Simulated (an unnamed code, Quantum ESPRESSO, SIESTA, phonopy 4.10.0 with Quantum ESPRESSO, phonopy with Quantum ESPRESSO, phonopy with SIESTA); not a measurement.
## TlZnCl3 (Pm-3m): zone-centre modes from displaced atoms

Is this structure of TlZnCl3 (Pm-3m) stable at the zone centre?

Program: Quantum ESPRESSO 7.5. Level of theory: DFT PBE, scalar-relativistic, plane waves, JTH PAW pseudopotentials (first level). Results are calculated unless marked as measured.

The structure was built from a prototype and need not be the compound's stable phase.

## Step 1: Set-up

It takes space group Pm-3m (No. 221, cubic). Conventional cell: a = 4.998 Å, b = 4.998 Å, c = 4.998 Å, α = 90.00°, β = 90.00°, γ = 90.00°. Nearest to Tl lie 12 Cl at 3.53 Å. Nearest to Zn lie 6 Cl at 2.50 Å. Nearest to Cl lie 2 Zn at 2.50 Å. Farther neighbours and most contacts between anions are not listed.

## Step 2: A probe with smearing

A cheap run with smearing and empty bands tells whether the crystal has a gap, which sets the smearing width and the k meshes later on.

This step: DFT PBE, scalar-relativistic, plane waves, PAW; PAW set soft_1 (unnamed code).

Contents of input.yaml:

```yaml
crystal:
  lattice:
    - [4.998, 0.0, 0.0]
    - [0.0, 4.998, 0.0]
    - [0.0, 0.0, 4.998]
  atoms:
    - { symbol: Tl, position: [0.0, 0.0, 0.0] }
    - { symbol: Zn, position: [0.5, 0.5, 0.5] }
    - { symbol: Cl, position: [0.5, 0.5, 0.0] }
    - { symbol: Cl, position: [0.5, 0.0, 0.5] }
    - { symbol: Cl, position: [0.0, 0.5, 0.5] }
kpoints:
  mp_grid: { grid: [4, 4, 4] }
hamiltonian:
  xc: pbe
  pseudopotentials: { kind: paw, paw: { folder: soft_1 } }
scf:
  occupations: { method: gaussian, width: 0.1 }
output:
  forces: true
  stress: true
  eigenvalues: true
```

Launch:

```console
$ dft run input.yaml --threads 4 --pin off --max-ram 9216MiB --backend cpu --events-out ev --progress --plain --runs-dir out
```

Numbers of over 12 decimals in the logs are rounded to 6 here.

Output:

```text
Engine: dft, x86_64-unknown-linux-gnu
Pseudopotentials: kind: paw
Pseudopotential: Tl, paw, valence charge 13, recommended cutoff 420 eV (normal), soft_1/Tl.paw
Pseudopotential: Zn, paw, valence charge 12, recommended cutoff 420 eV (normal), soft_1/Zn.paw
Pseudopotential: Cl, paw, valence charge 7, recommended cutoff 420 eV (normal), soft_1/Cl.paw
Functional definition: PBE
  parameter kappa = 0.804
  parameter beta = 0.066725
  exchange = pbe_x(kappa = kappa, mu = beta*pi^2/3)
  correlation = pbe_c(beta = beta)
Crystal: 5 atoms, lattice volume = 124.850 Å³
Basis set: ecut = 420 eV, 2469 PW (Γ), exchange–correlation on 72×72×72 points (8 copies of the dense FFT grid, shifted against one another)
Bands: 28, of which v1, the nominal top of the filled ones, is band 23 counted from 1 (22 counted from 0)
Symmetry: 48 space group operations
Space group: Pm-3m (ITA 221), of the structure as read, at distance tolerance 5.0e-5 Å
[...]
--- Forces (eV/Å), atoms counted from 1 ---
  atom   1  Tl    -0.00000000    -0.00000000     0.00000000
  atom   2  Zn     0.00000000     0.00000000     0.00000000
  atom   3  Cl     0.00000000     0.00000000     0.00000000
  atom   4  Cl     0.00000000     0.00000000     0.00000000
  atom   5  Cl     0.00000000     0.00000000     0.00000000
  max |Σ_I F_I| component: 5.61e-29 eV/Å
--- Stress (GPa, compression-positive) ---
       -0.467215       0.000000       0.000000
        0.000000      -0.467215       0.000000
        0.000000       0.000000      -0.467215
  P = ⅓ Tr σ = -0.4672 GPa (-4.672 kbar)
--- Band table (eV; the first three rows and the last of 10) ---
  k-point 0: bands = [... 19 lower, 2.7287, 2.8497, 2.8497, 2.8497, 4.9019, 10.3436, 10.3436, 10.3436, ... 1 higher]
  k-point 1: bands = [... 19 lower, 2.6547, 2.8502, 2.8502, 2.8638, 6.1785, 8.7815, 9.8155, 9.8155, ... 1 higher]
  k-point 2: bands = [... 19 lower, 2.5838, 2.8979, 2.8979, 3.2872, 7.5584, 7.8902, 9.4471, 9.4471, ... 1 higher]
  k-point 9: bands = [... 19 lower, 3.3377, 3.4611, 3.4611, 3.4611, 9.9268, 9.9268, 9.9268, 10.0425, ... 1 higher]
[key lines of the parts left out:]
SCF converged after 9 iterations
Free energy (F): -18008.963557 eV
Fermi energy:    4.192342 eV
```

Wall time 0.41 s (4 threads of AMD EPYC 9B45 (Zen 5), shared host); peak memory 0.46 GiB; 1.2 s of CPU time.

Numbers from this step:

```yaml
pressure: -0.4672 GPa
gap_on_the_k_mesh: 1.433 eV
volume_per_atom: 24.97 Å³
```

A gap of 1.4 eV opens on this mesh, so the crystal is taken as an insulator; the start stands at -0.47 GPa.

## Step 3: The level's own cell, Quantum ESPRESSO PBE

A level has its own equilibrium cell, which is sought here. Plane waves with JTH PAW potentials: the basis doesn't move with the atoms and converges with the cutoff.

This step: DFT PBE, scalar-relativistic, plane waves, JTH PAW pseudopotentials (Quantum ESPRESSO 7.5).

Contents of relax.py:

```python
import os
import numpy as np
from ase.io import read, write
from ase.calculators.espresso import Espresso, EspressoProfile
from ase.constraints import FixSymmetry
from ase.optimize import BFGS
from ase.filters import FrechetCellFilter

def calculator(label):
    return Espresso(profile=EspressoProfile(command='mpirun -n 4 pw.x -nk 4', pseudo_dir=os.path.abspath('pseudo')), directory=label,
                    pseudopotentials={'Tl': 'Tl.upf', 'Zn': 'Zn.upf', 'Cl': 'Cl.upf'}, kpts=(6, 6, 6),
                    input_data=dict(ecutwfc=68.0, ecutrho=340.0, occupations='smearing', smearing='gaussian', degauss=0.002, conv_thr=1e-10,
                                    mixing_beta=0.7, electron_maxstep=200, tprnfor=True, tstress=True))

atoms = read('POSCAR')
atoms.set_constraint(FixSymmetry(atoms, symprec=1e-3))
atoms.calc = calculator('relax')
opt = BFGS(FrechetCellFilter(atoms), trajectory='relax.traj')
if not opt.run(fmax=0.002, steps=80):
    raise RuntimeError('relaxation not converged')
print('cell', atoms.cell.cellpar().round(4), 'volume per atom', round(atoms.get_volume() / len(atoms), 4))
```

Contents of POSCAR:

```
Tl Zn Cl
 1.0000000000000000
     4.9980000000000002    0.0000000000000000    0.0000000000000000
     0.0000000000000000    4.9980000000000002    0.0000000000000000
     0.0000000000000000    0.0000000000000000    4.9980000000000002
 Tl  Zn  Cl 
   1   1   3
Direct
  0.0000000000000000  0.0000000000000000  0.0000000000000000
  0.5000000000000000  0.5000000000000000  0.5000000000000000
  0.5000000000000000  0.5000000000000000  0.0000000000000000
  0.5000000000000000  0.0000000000000000  0.5000000000000000
  0.0000000000000000  0.5000000000000000  0.5000000000000000
```

Launch:

```console
$ python relax.py
```

Output:

```text
[clock times left out]
Step          Energy          fmax
BFGS:    0   -17945.800825        0.070522
BFGS:    1   -17945.801049        0.067661
BFGS:    2   -17945.802945        0.012107
BFGS:    3   -17945.802932        0.001268
cell [ 4.9768  4.9768  4.9768 90.     90.     90.    ] volume per atom 24.6541
```

Relaxation path:

| step | energy less that of the first step (eV) | volume (Å³) |
| --- | --- | --- |
| 1 | 0.0000 | 124.85 |
| 2 | -0.0002 | 124.77 |
| 3 | -0.0021 | 123.00 |
| 4 | -0.0021 | 123.27 |

| conventional cell, symmetrised | before | after | change |
| --- | --- | --- | --- |
| a (Å) | 4.998 | 4.977 | -0.4 % |
| b (Å) | 4.998 | 4.977 | -0.4 % |
| c (Å) | 4.998 | 4.977 | -0.4 % |
| volume (Å³/atom) | 24.97 | 24.65 | -1.3 % |

Final coordinates:

```xyz
5
Lattice="4.9768 0.0000 0.0000 0.0000 4.9768 0.0000 0.0000 0.0000 4.9768" Properties=species:S:1:pos:R:3 pbc="T T T"
Tl    0.0000    0.0000    0.0000
Zn    2.4884    2.4884    2.4884
Cl    2.4884    2.4884    0.0000
Cl    2.4884    0.0000    2.4884
Cl    0.0000    2.4884    2.4884
```

Numbers from this step:

| Item | Value |
| --- | --- |
| volume per atom | 24.65 Å³ |

The cutoff is raised for this step, since the stress converges more slowly than the forces and a low one would shrink the cell.

## Step 4: Displaced cells, Quantum ESPRESSO PBE (own cell)

At the zone centre all cells move alike, so single atoms of the unit cell are moved, by 0.02 Å along the few directions that symmetry leaves unlike.

Contents of forces.py:

```python
import os
import numpy as np
from ase.io import read, write
from ase.calculators.espresso import Espresso, EspressoProfile
from glob import glob

def calculator(label):
    return Espresso(profile=EspressoProfile(command='mpirun -n 4 pw.x -nk 4', pseudo_dir=os.path.abspath('pseudo')), directory=label,
                    pseudopotentials={'Tl': 'Tl.upf', 'Zn': 'Zn.upf', 'Cl': 'Cl.upf'}, kpts=(6, 6, 6),
                    input_data=dict(ecutwfc=50.0, ecutrho=250.0, occupations='smearing', smearing='gaussian', degauss=0.002, conv_thr=1e-10,
                                    mixing_beta=0.7, electron_maxstep=200, tprnfor=True, tstress=False))

forces = []
for name in sorted(glob('POSCAR-*')):
    atoms = read(name, format='vasp')
    atoms.calc = calculator(name.replace('POSCAR', 'disp'))
    forces.append(atoms.get_forces())
    print(name, 'energy', round(atoms.get_potential_energy(), 6), 'eV  largest force', round(float(abs(forces[-1]).max()), 5), 'eV/A', flush=True)
np.save('forces.npy', np.array(forces))
```

Contents of POSCAR:

```
Tl Zn Cl
 1.0000000000000000
     4.9768355999999985    0.0000000000000000    0.0000000000000000
     0.0000000000000000    4.9768355999999985    0.0000000000000000
     0.0000000000000000    0.0000000000000000    4.9768355999999985
 Tl  Zn  Cl 
   1   1   3
Direct
  0.0000000000000000  0.0000000000000000  0.0000000000000000
  0.5000000000000000  0.5000000000000000  0.5000000000000000
  0.5000000000000000  0.5000000000000000  0.0000000000000000
  0.5000000000000000  0.0000000000000000  0.5000000000000000
  0.0000000000000000  0.5000000000000000  0.5000000000000000
```

Contents of displace.py:

```python
import phonopy
from phonopy.interface.calculator import read_crystal_structure, write_supercells_with_displacements

cell, info = read_crystal_structure('POSCAR', interface_mode='vasp')
ph = phonopy.Phonopy(cell, supercell_matrix=[1, 1, 1], primitive_matrix='P')
ph.generate_displacements(distance=0.02)
write_supercells_with_displacements('vasp', ph.supercell, ph.supercells_with_displacements)
ph.save('phonopy_disp.yaml')
print(len(ph.supercells_with_displacements), 'displaced supercells of', len(ph.supercell), 'atoms')
```

Launch:

```console
$ python displace.py
$ python forces.py
```

Output:

```text
POSCAR-001 energy -17945.776337 eV  largest force 0.00538 eV/A
POSCAR-002 energy -17945.77639 eV  largest force 0.02208 eV/A
POSCAR-003 energy -17945.775869 eV  largest force 0.05858 eV/A
```

The largest force components lie between 0.0054 and 0.059 eV/Å. The forces are taken at 50 Ry, well under the cutoff of the relaxation, so they carry a larger basis error.

## Step 5: Force constants by phonopy, Quantum ESPRESSO PBE (own cell)

Forces over shifts give the constants, symmetry fills in the rest, and the drift of the forces is removed so that the acoustic modes vanish at Γ.

Contents of phonons.py:

```python
import numpy as np
import phonopy

ph = phonopy.load('phonopy_disp.yaml', produce_fc=False, is_nac=False)
f = np.load('forces.npy')
ph.forces = f - f.mean(axis=1, keepdims=True)
ph.produce_force_constants()
ph.symmetrize_force_constants()
ph.run_qpoints([[0, 0, 0]])
print('THz', np.round(ph.qpoints.frequencies[0], 3))
ph.set_irreps([0, 0, 0], degeneracy_tolerance=0.05)
ph.show_irreps()
```

Launch:

```console
$ python phonons.py
```

Output:

```text
THz [-0.828 -0.828 -0.828 -0.     0.     0.     0.78   0.78   0.78   2.641
  2.641  2.641  6.069  6.069  6.069]

-------------------------------
  Irreducible representations
-------------------------------
q-point: [0. 0. 0.]
Point group: m-3m
Point group at q-point: m-3m

Original rotation matrices:

     1         2         3         4         5         6
 --------  --------  --------  --------  --------  --------
  1  0  0  -1  0  0   0 -1  0   0  1  0  -1  0  0   1  0  0
  0  1  0   0 -1  0   1  0  0  -1  0  0   0 -1  0   0  1  0
  0  0  1   0  0 -1   0  0  1   0  0 -1   0  0  1   0  0 -1

     7         8         9        10        11        12
 --------  --------  --------  --------  --------  --------
  0  1  0   0 -1  0   1  0  0  -1  0  0   0 -1  0   0  1  0
 -1  0  0   1  0  0   0 -1  0   0  1  0  -1  0  0   1  0  0
  0  0  1   0  0 -1   0  0 -1   0  0  1   0  0 -1   0  0  1

    13        14        15        16        17        18
 --------  --------  --------  --------  --------  --------
 -1  0  0   1  0  0   0  1  0   0 -1  0   0  0  1   0  0 -1
  0  1  0   0 -1  0   1  0  0  -1  0  0   1  0  0  -1  0  0
  0  0 -1   0  0  1   0  0 -1   0  0  1   0  1  0   0 -1  0

    19        20        21        22        23        24
 --------  --------  --------  --------  --------  --------
  0  0  1   0  0 -1   0  0  1   0  0 -1   0  0  1   0  0 -1
  0 -1  0   0  1  0  -1  0  0   1  0  0   0  1  0   0 -1  0
  1  0  0  -1  0  0   0 -1  0   0  1  0  -1  0  0   1  0  0

    25        26        27        28        29        30
 --------  --------  --------  --------  --------  --------
  0  0 -1   0  0  1   0  0 -1   0  0  1   0  0 -1   0  0  1
  1  0  0  -1  0  0   0 -1  0   0  1  0  -1  0  0   1  0  0
  0 -1  0   0  1  0  -1  0  0   1  0  0   0  1  0   0 -1  0

    31        32        33        34        35        36
 --------  --------  --------  --------  --------  --------
  0  0 -1   0  0  1   0  1  0   0 -1  0   1  0  0  -1  0  0
[...]
37        38        39        40        41        42
 --------  --------  --------  --------  --------  --------
[...]
43        44        45        46        47        48
 --------  --------  --------  --------  --------  --------
[...]
Transformation matrix:

 1.000  0.000  0.000
 0.000  1.000  0.000
 0.000  0.000  1.000

Rotation matrices after transformation matrix:

     E         i        C4        S4       C4^2       sgh
 --------  --------  --------  --------  --------  --------
[...]
C4        S4       C4^2       sgh       C2        sgd
 --------  --------  --------  --------  --------  --------
[...]
C4^2       sgh       C2        sgd       C3        S6
 --------  --------  --------  --------  --------  --------
[...]
C2        sgd       C3        S6        C4        S4
 --------  --------  --------  --------  --------  --------
[...]
C3        S6        C2        sgd       C3        S6
 --------  --------  --------  --------  --------  --------
[...]
C4        S4        C3        S6        C4        S4
 --------  --------  --------  --------  --------  --------
[...]
0  1  0   0 -1  0   0  0  1   0  0 -1   0  0  1   0  0 -1
  1  0  0  -1  0  0   1  0  0  -1  0  0   0 -1  0   0  1  0

    C3        S6        C2        sgd       C3        S6
 --------  --------  --------  --------  --------  --------
  0 -1  0   0  1  0  -1  0  0   1  0  0   0 -1  0   0  1  0
  0  0  1   0  0 -1   0  0  1   0  0 -1   0  0 -1   0  0  1
 -1  0  0   1  0  0   0  1  0   0 -1  0   1  0  0  -1  0  0

    C2        sgd       C3        S6        C4        S4
 --------  --------  --------  --------  --------  --------
 -1  0  0   1  0  0   0  1  0   0 -1  0   1  0  0  -1  0  0
  0  0 -1   0  0  1   0  0 -1   0  0  1   0  0 -1   0  0  1
  0 -1  0   0  1  0  -1  0  0   1  0  0   0  1  0   0 -1  0

Character table:

  1 (  -0.828): T1u
    ( 3,   0.0) ( 3, 180.0) ( 1,   0.0) ( 1, 180.0) ( 1, 180.0) ( 1,   0.0)
    ( 1,   0.0) ( 1, 180.0) ( 1, 180.0) ( 1,   0.0) ( 1, 180.0) ( 1,   0.0)
    ( 1, 180.0) ( 1,   0.0) ( 1, 180.0) ( 1,   0.0) ( 0,   0.0) ( 0,   0.0)
    ( 1, 180.0) ( 1,   0.0) ( 0,   0.0) ( 0,   0.0) ( 1,   0.0) ( 1, 180.0)
    ( 0,   0.0) ( 0,   0.0) ( 1, 180.0) ( 1,   0.0) ( 0,   0.0) ( 0,   0.0)
    ( 1,   0.0) ( 1, 180.0) ( 0,   0.0) ( 0,   0.0) ( 1,   0.0) ( 1, 180.0)
    ( 0,   0.0) ( 0,   0.0) ( 1, 180.0) ( 1,   0.0) ( 0,   0.0) ( 0,   0.0)
    ( 1, 180.0) ( 1,   0.0) ( 0,   0.0) ( 0,   0.0) ( 1,   0.0) ( 1, 180.0)

  4 (  -0.000): T1u
    ( 3,   0.0) ( 3, 180.0) ( 1,   0.0) ( 1, 180.0) ( 1, 180.0) ( 1,   0.0)
    ( 1,   0.0) ( 1, 180.0) ( 1, 180.0) ( 1,   0.0) ( 1, 180.0) ( 1,   0.0)
    ( 1, 180.0) ( 1,   0.0) ( 1, 180.0) ( 1,   0.0) ( 0,   0.0) ( 0,   0.0)
    ( 1, 180.0) ( 1,   0.0) ( 0,   0.0) ( 0,   0.0) ( 1,   0.0) ( 1, 180.0)
    ( 0,   0.0) ( 0,   0.0) ( 1, 180.0) ( 1,   0.0) ( 0,   0.0) ( 0,   0.0)
    ( 1,   0.0) ( 1, 180.0) ( 0,   0.0) ( 0,   0.0) ( 1,   0.0) ( 1, 180.0)
    ( 0,   0.0) ( 0,   0.0) ( 1, 180.0) ( 1,   0.0) ( 0,   0.0) ( 0,   0.0)
    ( 1, 180.0) ( 1,   0.0) ( 0,   0.0) ( 0,   0.0) ( 1,   0.0) ( 1, 180.0)

  7 (   0.780): T1u
[...]
10 (   2.641): T2u
[...]
13 (   6.069): T1u
    ( 3,   0.0) ( 3, 180.0) ( 1,   0.0) ( 1, 180.0) ( 1, 180.0) ( 1,   0.0)
    ( 1,   0.0) ( 1, 180.0) ( 1, 180.0) ( 1,   0.0) ( 1, 180.0) ( 1,   0.0)
    ( 1, 180.0) ( 1,   0.0) ( 1, 180.0) ( 1,   0.0) ( 0,   0.0) ( 0,   0.0)
    ( 1, 180.0) ( 1,   0.0) ( 0,   0.0) ( 0,   0.0) ( 1,   0.0) ( 1, 180.0)
    ( 0,   0.0) ( 0,   0.0) ( 1, 180.0) ( 1,   0.0) ( 0,   0.0) ( 0,   0.0)
    ( 1,   0.0) ( 1, 180.0) ( 0,   0.0) ( 0,   0.0) ( 1,   0.0) ( 1, 180.0)
    ( 0,   0.0) ( 0,   0.0) ( 1, 180.0) ( 1,   0.0) ( 0,   0.0) ( 0,   0.0)
    ( 1, 180.0) ( 1,   0.0) ( 0,   0.0) ( 0,   0.0) ( 1,   0.0) ( 1, 180.0)
```

Numbers from this step:

```yaml
highest_optical_zone_centre_mode_no_lo_to_term: 202.4 cm⁻¹
lowest_optical_zone_centre_mode: -27.63 cm⁻¹
```

No LO-TO term; unit eigenvectors of the mass-weighted matrix. Modes at Γ, with each element's share of the kinetic energy (negative means imaginary):

| mode | frequency (cm⁻¹) | symmetry | Tl % | Zn % | Cl % |
| --- | --- | --- | --- | --- | --- |
| 1 | -27.6 | T1u | 0 | 52 | 47 |
| 2 | -27.6 | T1u | 0 | 52 | 47 |
| 3 | -27.6 | T1u | 0 | 52 | 47 |
| 4 | 0.0 | T1u | 54 | 17 | 28 |
| 5 | 0.0 | T1u | 54 | 17 | 28 |
| 6 | 0.0 | T1u | 54 | 17 | 28 |
| 7 | 26.0 | T1u | 45 | 27 | 28 |
| 8 | 26.0 | T1u | 45 | 27 | 28 |
| 9 | 26.0 | T1u | 45 | 27 | 28 |
| 10 | 88.1 | T2u | 0 | 0 | 100 |
| 11 | 88.1 | T2u | 0 | 0 | 100 |
| 12 | 88.1 | T2u | 0 | 0 | 100 |
| 13 | 202.4 | T1u | 0 | 3 | 97 |
| 14 | 202.4 | T1u | 0 | 3 | 97 |
| 15 | 202.4 | T1u | 0 | 3 | 97 |

Displacements in mode 2 (-27.6 cm⁻¹), the largest set to 1:
```
Tl1  0.05 -0.01  0.00
Zn2  1.00 -0.19 -0.07
Cl3 -0.88  0.17  0.02
Cl4 -0.88  0.07  0.06
Cl5 -0.35  0.17  0.06
```

Displacements in mode 8 (26.0 cm⁻¹), the largest set to 1:
```
Tl1 -0.53 -0.24  0.73
Zn2  0.73  0.32 -1.00
Cl3  0.56  0.25 -0.82
Cl4  0.56  0.27 -0.77
Cl5  0.60  0.25 -0.77
```

The lowest optical mode at Γ is imaginary, 28i cm⁻¹.

## Step 6: Results

| Item | Value |
| --- | --- |
| space group after relaxation | Pm-3m |
| highest optical zone-centre mode (no LO-TO term) (first level) | 202.4 cm⁻¹ |

In words: With Quantum ESPRESSO PBE the optical modes of TlZnCl3 at the zone centre run from 28i to 202 cm⁻¹, so the structure is a saddle point at this level. Without the LO-TO term the highest polar mode is the transverse one. Run on this crystal but set aside and not shown: SIESTA PBE DZP (a faulty published potential; it missed the first level by 17 % in the root mean square); SIESTA PBE TZP (a faulty published potential; it missed the first level by 17 % in the root mean square). No LO-TO term was added to the displaced-cell results, so polar modes near Γ lack their splitting. Left out of this account: PBE with numerical atomic orbitals (DZP), PseudoDojo NC converted to PSML, since a potential file or the pair correction is known to be faulty here; PBE with numerical atomic orbitals (TZP), PseudoDojo NC converted to PSML, since a potential file or the pair correction is known to be faulty here. What is said of the levels holds for those shown. These are harmonic frequencies at zero temperature: anharmonic shifts and linewidths and thermal expansion are left out. Spin-orbit coupling is left out, which can matter for the heavy elements here. The structure is a hypothetical one, built on a prototype.

[Host names and launcher messages were left out of these logs when they were recorded.]

[Logs are printed without paths, hosts, clocks, repeated set-up lines and the standing remarks that a program may print on its own settings, such as how far it seeks lower states.]

[Hosts, paths, dates, database ids (printed as entryN), source tags and the programs' standing remarks are cut or masked in the printed files.]
